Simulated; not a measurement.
# 1T-IrSe2 under WSi2P4, AB: dipole of the cell against applied field, fitted and tested on a withheld row

System: 1T-IrSe2 under WSi2P4, AB, 2 Se, 1 Ir, 4 P, 2 Si and 1 W in the cell. Cell as run: a = 3.469, b = 3.469, c = 33.840 Å, angles 90.0, 90.0, 120.0°, 10 atoms. From the study “Stack of 1T-IrSe2 under WSi2P4, shifted by a third of the diagonal in a perpendicular field”.

Method: plane-wave DFT, PBE-D3(BJ), built-in PAW; response to a field along the normal, atoms held. The program's warnings: xc potential rough in thin density. There is no gap over 0.03 eV, with or without the field. The first relaxation ran with spin and lost its moment, and the later runs have none; other magnetic states were not tried. Spin-orbit coupling is left out, which matters for the bands of elements this heavy. The outer anions sit over the metal atoms, one of several polytypes of such layers and not the lowest for every compound.

The table, with one value held back:

| applied field (V/Å) | dipole of the cell (e·Å) |
| --- | --- |
| -0.05 | -0.0318 |
| 0 | 0.0175 |
| 0.05 | 0.0668 |
| 0.1 | 0.1162 |
| 0.2 | 0.2154 |
| 0.3 | ? |

Fit the rows given and predict the dipole of the cell at applied field = 0.3 V/Å.

**Law.** In a weak field the induced dipole is proportional to the field, so the points should lie on a straight line whose intercept is the permanent dipole. In symbols, p = c0 + c1 F, with dipole of the cell in e·Å.

**Fit.** Least squares on 5 rows: the means are 0.06 for F and 0.07682 for the value; the sums about the means are Sxx = 0.037 and Sxy = 0.036584. So c1 = Sxy/Sxx = 0.988757 and c0 = 0.07682 − c1 × 0.06 = 0.017495.

| applied field (V/Å) | computed | fit | computed − fit |
| --- | --- | --- | --- |
| -0.05 | -0.0318 | -0.03194 | 0.00014 |
| 0 | 0.0175 | 0.01750 | 0.00001 |
| 0.05 | 0.0668 | 0.06693 | -0.00013 |
| 0.1 | 0.1162 | 0.11637 | -0.00017 |
| 0.2 | 0.2154 | 0.21525 | 0.00015 |

The slope, 0.989 e Å²/V, is the response of the cell; times 14.40 eV Å it is a polarisability volume α of 14.2 Å³. Over the cell's area of 10.42 Å², 4πα/A = 17.2 Å, which in a slab model is d (1 − 1/ε).

**Prediction.** At applied field = 0.3 V/Å the law predicts 0.31412 e·Å. The computed value is 0.3150 e·Å, 0.00088 above the prediction (0.3 % of it). The row lies beyond the fitted rows, so this is an extrapolation. The miss is 6.5 times the rms residual of the fit, 0.00013.

Wall times in the study that this comes from, which may hold more runs than are used here (PBE-D3(BJ), Si2P4IrWSe2, 10 atoms, k-mesh 18×18×1, cutoff 420 eV), all on 4 threads of Intel Xeon Platinum 8488C (Sapphire Rapids), shared host:

| run | runs | wall time |
| --- | --- | --- |
| SCF, bands and DOS | 2 | 57 to 58 s each |
| SCF and bands | 4 | 35 to 37 s each |

[Hosts, paths, dates, database ids (printed as entryN), source tags and the programs' standing remarks are cut or masked in the printed files.]

[Maps of the electrostatic potential energy from the program leave out the sawtooth potential of an applied field or a dipole correction, so their vacuum need not be flat; planar profiles and work functions include it.]
